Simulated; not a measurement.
# Simulated STM of Ni(110)-(2x1)-Li, hollow site, part 3 of 3

Wanted: filled- and empty-state images of Ni(110)-(2x1)-Li, hollow site.

Plane-wave DFT, PBE, built-in PAW (the session's first sound run).

So far, work function, upper face (eV): step 2 (relaxing the slab, PBE) 2.78; step 3 (band densities for the images, PBE) 2.79; step 4 (another functional: hamiltonian.xc = "lda") 2.98; step 5 (another functional: hamiltonian.xc = "rpbe") 2.70.

**7. The same run with other settings: scf.lower_state_search = "standard"**

Another changed input: it repeats the earlier run that gave the images with scf.lower_state_search to standard; its output block differs too.

input.yaml reads:

```yaml
crystal:
  lattice:
    - [3.52, 0.0, 0.0]
    - [0.0, 4.9780317396, 0.0]
    - [0.0, 0.0, 23.3773229887]
  atoms:
    - { symbol: Ni, position: [0.0, 0.0, 0.3636002293], spin: 0.7 }
    - { symbol: Ni, position: [0.0, 0.5, 0.3636002293], spin: 0.7 }
    - { symbol: Ni, position: [0.5, 0.25, 0.41683592], spin: 0.7 }
    - { symbol: Ni, position: [0.5, 0.75, 0.41683592], spin: 0.7 }
    - { symbol: Ni, position: [0.0, -8.71839e-05, 0.4681167147], spin: 0.7 }
    - { symbol: Ni, position: [0.0, 0.5000871839, 0.4681167147], spin: 0.7 }
    - { symbol: Ni, position: [0.5, 0.25, 0.5248639271], spin: 0.7 }
    - { symbol: Ni, position: [0.5, 0.75, 0.5250419655], spin: 0.7 }
    - { symbol: Ni, position: [0.0, -0.0014659469, 0.5720348239], spin: 0.7 }
    - { symbol: Ni, position: [0.0, 0.5014659469, 0.5720348239], spin: 0.7 }
    - { symbol: Li, position: [0.5, 0.25, 0.6345630428] }
magnetization:
  spin_polarized: true
kpoints:
  mp_grid: { grid: [18, 12, 1] }
hamiltonian:
  xc: pbe
scf:
  occupations: { method: fermi_dirac, width: 0.05 }
  convergence: { dr2_threshold: 1.0e-09 }
  n_extra_bands: 23
  lower_state_search: standard
efield:
  axis: 3
  dipole_correction: true
  ramp_position: 0.97
  ramp_width: 0.06
output:
  band_densities: [{ e_range: [-0.7, 0] }, { e_range: [0, 0.7] }]
  write_potential: true
  write_density: true
  volumetric_format: npy
```

Run with:

```
$ dft run input.yaml --threads 4 --pin off --max-ram 12288MiB --backend cpu --events-out ev --progress --plain --runs-dir out
```

Run time: 4.6 min. Hardware: 4 threads of Intel Xeon Platinum 8488C (Sapphire Rapids), shared host; peak memory 6.1 GiB.

This step gave:

```yaml
energy_at_zero_smearing: -58597.8581 eV
total_moment: 6.563 μB
work_function_upper_face: 2.791 eV
work_function_lower_face: 4.509 eV
dipole_along_the_normal: 0.1663 e·Å
decay_constant_at_minus_0p7_v: 0.9138 Å⁻¹
decay_constant_at_plus_0p7_v: 0.8218 Å⁻¹
step_between_the_vacuum_levels: -1.718 eV
```

Tip height over the top atom over a1 and a2. Constant current at the density 1.223e-04 e/Å^3, sample bias -0.7 V.

Ten even steps from '0' (2.82 Å) to '9' (3.14 Å):
```
555544433333333333444555
333333222211111222233333
222222111000000011122222
222111100000000000111122
222111100000000000111122
222222111000000011122222
333333222211111222233333
555544433333333333444555
666665555444444455556666
777777666655555666677777
888888777766666777788888
999998887777777778889999
999999888877777888899999
999999888877777888899999
999998887777777778889999
888888777766666777788888
777777666655555666677777
666665555444444455556666
```
Columns: a1 from 0 to 0.958; rows upwards: a2 from 0 to 0.944.

Tip height over the top atom over a1 and a2. Constant current at the density 1.051e-04 e/Å^3, sample bias -0.7 V, tip polarisation 0.4 along the up spin.

Values in Å, 12 rows by 16 columns, each cell a mean:
```
2.97 2.97 2.96 2.95 2.94 2.93 2.92 2.91 2.91 2.91 2.92 2.93 2.95 2.96 2.97 2.97
2.92 2.92 2.91 2.90 2.89 2.88 2.87 2.86 2.86 2.86 2.87 2.88 2.89 2.90 2.91 2.92
2.89 2.89 2.88 2.87 2.86 2.85 2.83 2.83 2.83 2.83 2.84 2.85 2.86 2.87 2.88 2.89
2.90 2.90 2.89 2.88 2.87 2.86 2.85 2.84 2.84 2.84 2.85 2.86 2.88 2.89 2.90 2.90
2.96 2.96 2.95 2.94 2.93 2.91 2.90 2.90 2.89 2.90 2.91 2.92 2.93 2.94 2.95 2.96
3.02 3.01 3.01 3.00 2.98 2.97 2.96 2.95 2.95 2.95 2.96 2.97 2.99 3.00 3.01 3.01
3.08 3.08 3.07 3.06 3.05 3.04 3.02 3.02 3.01 3.02 3.03 3.04 3.05 3.06 3.07 3.08
3.12 3.11 3.11 3.10 3.08 3.07 3.06 3.05 3.05 3.05 3.06 3.07 3.09 3.10 3.11 3.12
3.14 3.13 3.12 3.12 3.10 3.09 3.08 3.07 3.07 3.07 3.08 3.09 3.11 3.12 3.13 3.13
3.13 3.13 3.12 3.11 3.09 3.08 3.07 3.06 3.06 3.06 3.07 3.08 3.10 3.11 3.12 3.13
3.09 3.09 3.08 3.07 3.06 3.05 3.03 3.03 3.02 3.03 3.04 3.05 3.06 3.07 3.08 3.09
3.04 3.04 3.03 3.02 3.01 3.00 2.99 2.98 2.98 2.98 2.99 3.00 3.02 3.03 3.04 3.04
```
Columns: a1 from 0 to 0.958; rows upwards: a2 from 0 to 0.944.

Tip height over the top atom over a1 and a2. Constant current at the density 1.436e-04 e/Å^3, sample bias +0.7 V.

Ten even steps from '0' (2.74 Å) to '9' (3.18 Å):
```
555444443333333334444455
333333222221112222233333
222221111000000011112222
111111000000000000011111
111111000000000000011111
222221111000000011112222
333333222221112222233333
555444443333333334444455
666666555544444555566666
777777766666666666777777
888888877777777777888888
999999888877777888899999
999999988888888888999999
999999988888888888999999
999999888877777888899999
888888877777777777888888
777777766666666666777777
666666555544444555566666
```
Columns: a1 from 0 to 0.958; rows upwards: a2 from 0 to 0.944.

Tip height over the top atom over a1 and a2. Constant current at the density 1.383e-04 e/Å^3, sample bias +0.7 V, tip polarisation 0.4 along the up spin.

Ten even steps from '_' (2.76 Å) to '@' (3.18 Å):
```
++++++==========------------------==========++++
------------::::::::..........::::::::----------
::::::::::........______________........::::::::
............__________________________..........
............__________________________..........
::::::::::........______________........::::::::
------------::::::::..........::::::::----------
++++++==========------------------==========++++
**********++++++++==============++++++++********
############**********++++++**********##########
%%%%%%%%%%%%##########******##########%%%%%%%%%%
@@@@@@@@@@%%%%%%%%##############%%%%%%%%@@@@@@@@
@@@@@@@@@@@@@@%%%%%%%%######%%%%%%%%@@@@@@@@@@@@
@@@@@@@@@@@@@@%%%%%%%%######%%%%%%%%@@@@@@@@@@@@
@@@@@@@@@@%%%%%%%%##############%%%%%%%%@@@@@@@@
%%%%%%%%%%%%##########******##########%%%%%%%%%%
############**********++++++**********##########
**********++++++++==============++++++++********
```
Columns: a1 from 0 to 0.958; rows upwards: a2 from 0 to 0.944.

| quantity | this run | earlier run | difference |
| --- | --- | --- | --- |
| work function, upper face (eV) | 2.791 | 2.791 | -3.4e-13 |
| work function, lower face (eV) | 4.509 | 4.509 | 1.3e-12 |
| dipole along the normal (e·Å) | 0.1663 | 0.1663 | 1.7e-13 |
| total moment (μB) | 6.563 | 6.563 | -1.7e-13 |
| decay constant at -0.7 V (Å⁻¹) | 0.9138 | 0.9138 | 5.0e-12 |
| corrugation at -0.7 V, setpoint from 3 Å (Å) | 0.3198 | 0.3198 | -1.6e-14 |
| corrugation at -0.7 V, setpoint from 3 Å, polarised tip (Å) | 0.3156 | 0.3156 | -5.2e-14 |
| decay constant at +0.7 V (Å⁻¹) | 0.8218 | 0.8218 | -1.0e-7 |
| corrugation at +0.7 V, setpoint from 3 Å (Å) | 0.4462 | 0.4462 | 8.2e-7 |

Nothing in the table moves by 0.01 in its unit (for the dipole 0.5 % and 5e-5 e·Å).

**8. Results**

```
work function                                                         : 2.79 eV
filled states, sample bias -0.2 V, setpoint the mean density at 3 Å   : corrugation 0.30 Å, highest 1.2 Å off the nearest upper atom (Ni)
filled states, sample bias -0.2 V, setpoint the mean density at 4.5 Å : corrugation 0.14 Å, highest 1.2 Å off the nearest upper atom (Ni)
filled states, sample bias -0.7 V, setpoint the mean density at 3 Å   : corrugation 0.32 Å, highest 1.2 Å off the nearest upper atom (Ni)
filled states, sample bias -0.7 V, setpoint the mean density at 4.5 Å : corrugation 0.15 Å, highest 1.2 Å off the nearest upper atom (Ni)
filled states, sample bias -1.5 V, setpoint the mean density at 3 Å   : corrugation 0.31 Å, highest 1.2 Å off the nearest upper atom (Ni)
filled states, sample bias -1.5 V, setpoint the mean density at 4.5 Å : corrugation 0.14 Å, highest 1.2 Å off the nearest upper atom (Ni)
empty states, sample bias +0.2 V, setpoint the mean density at 3 Å    : corrugation 0.46 Å, highest 1.2 Å off the nearest upper atom (Ni)
empty states, sample bias +0.2 V, setpoint the mean density at 4.5 Å  : corrugation 0.24 Å, highest 1.2 Å off the nearest upper atom (Ni)
empty states, sample bias +0.7 V, setpoint the mean density at 3 Å    : corrugation 0.45 Å, highest 1.2 Å off the nearest upper atom (Ni)
empty states, sample bias +0.7 V, setpoint the mean density at 4.5 Å  : corrugation 0.23 Å, highest 1.2 Å off the nearest upper atom (Ni)
empty states, sample bias +1.5 V, setpoint the mean density at 3 Å    : corrugation 0.52 Å, highest 1.2 Å off the nearest upper atom (Ni)
empty states, sample bias +1.5 V, setpoint the mean density at 4.5 Å  : corrugation 0.22 Å, highest 1.2 Å off the nearest upper atom (Ni)
```

What this shows: The bright spots lie over a site between the upper atoms in the filled states and over a site between the upper atoms in the empty states, with corrugations from 0.14 to 0.52 Å. Between 3 and 5 Å the density falls as exp(−2κz) with κ from 0.69 to 0.95 Å⁻¹, so the current drops by a factor of 3.9 to 6.6 per ångström. A spin-polarised tip changes the corrugation; over all biases run the largest change is from 0.23 to 0.20 Å. The Tersoff-Hamann model takes an s-wave tip and leaves out forces between tip and sample. The in-plane cell was held at the value typed in, not relaxed. The magnetic order is the one reached from the typed start; other orders were not compared.

[Logs are printed without paths, hosts, clocks, repeated set-up lines and the standing remarks that a program may print on its own settings, such as how far it seeks lower states.]

[Hosts, paths, dates, database ids (printed as entryN), source tags and the programs' standing remarks are cut or masked in the printed files.]
